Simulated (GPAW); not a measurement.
# W chain with CO on top of one atom: current against bias, fitted and tested on a withheld row

System: W chain with CO on top of one atom, 17 W, 1 C and 1 O in the cell. Cell as run: a = 9.000, b = 9.000, c = 38.250 Å, angles 90.0, 90.0, 90.0°, 19 atoms. From the study “Geometry or basis: what sets the conductance of a W chain with CO on top of one atom”.

Method: GPAW LCAO, PAW setups; relaxation of the junction within the symmetry of its start, lead ends held; GPAW LCAO, PAW setups; Landauer transmission from Green's functions with principal layers (ASE), zero bias (GPAW 26.7.0). Settings shared by all rows: DZP basis, PBE, grid spacing 0.18 Å, smearing width 0.1 eV, energies (-2, 2, 0.025) eV, broadening 0.0001 eV, 1×1×2 SCF mesh, 10 k-points along the leads, period 11.25 Å, temperature 300 K. The leads kept an estimated spacing and the cell its length, so the junction may be under some tension or compression. The geometry comes from the orbital basis, which tends to overbind, and kept the symmetry of the start, so a structure of lower symmetry may lie lower. The run had no spin polarisation, so a magnetic state, which chains and small molecules with open shells often have, wasn't tested. Spin-orbit coupling is left out, which matters for the heavy atoms here. The currents use the zero-bias T(E) throughout, which holds only while the bias is small against the distance to the nearest feature.

Current through one cell, from the zero-bias transmission. not self-consistent under bias; the bias window is split evenly.

Results; the value marked ? is withheld:

```tsv
bias (V)	current (μA)
0.1	28.1
0.2	56.1
0.5	137.7
1	?
1.5	381.3
2	485.0
```

Q: What current should the row at bias = 1 V hold? Fit a suitable law to the other rows.

**Law.** With a transmission fixed at zero bias and a window split evenly, the current is odd in the bias: the first term is the conductance and the next ones follow the change of the transmission across the window. In symbols, I = c1 V + c3 V³ + c5 V⁵, with current in μA.

**Fit.** Least squares on 5 rows gives c1 = 279.172, c3 = -13.592 and c5 = 1.1061.

```tsv
bias (V)	computed	fit	computed − fit
0.1	28.1	27.90	0.20
0.2	56.1	55.73	0.37
0.5	137.7	137.92	-0.22
1.5	381.3	381.28	0.02
2	485.0	485.00	0.00
```

In this fit the linear term is a conductance of 3.6 G₀ (G₀ = 77.48 μS).

**Prediction.** At bias = 1 V the law predicts 266.69 μA. The computed value is 264.0 μA, 2.69 below the prediction (1.0 % of it). The row lies between fitted rows, so this is an interpolation. The miss is 13 times the rms residual of the fit, 0.21.

The run (GPAW, transmission, PBE, LCAO, W17CO, 19 atoms, k-mesh 1×1×2, basis dzp, transverse mesh 1×1) took 9.9 min on 1 thread of Arm Neoverse N1, shared host.

[Logs are printed without paths, hosts, clocks, repeated set-up lines and the standing remarks that a program may print on its own settings, such as how far it seeks lower states.]

[Hosts, paths, dates, database ids (printed as entryN), source tags and the programs' standing remarks are cut or masked in the printed files.]
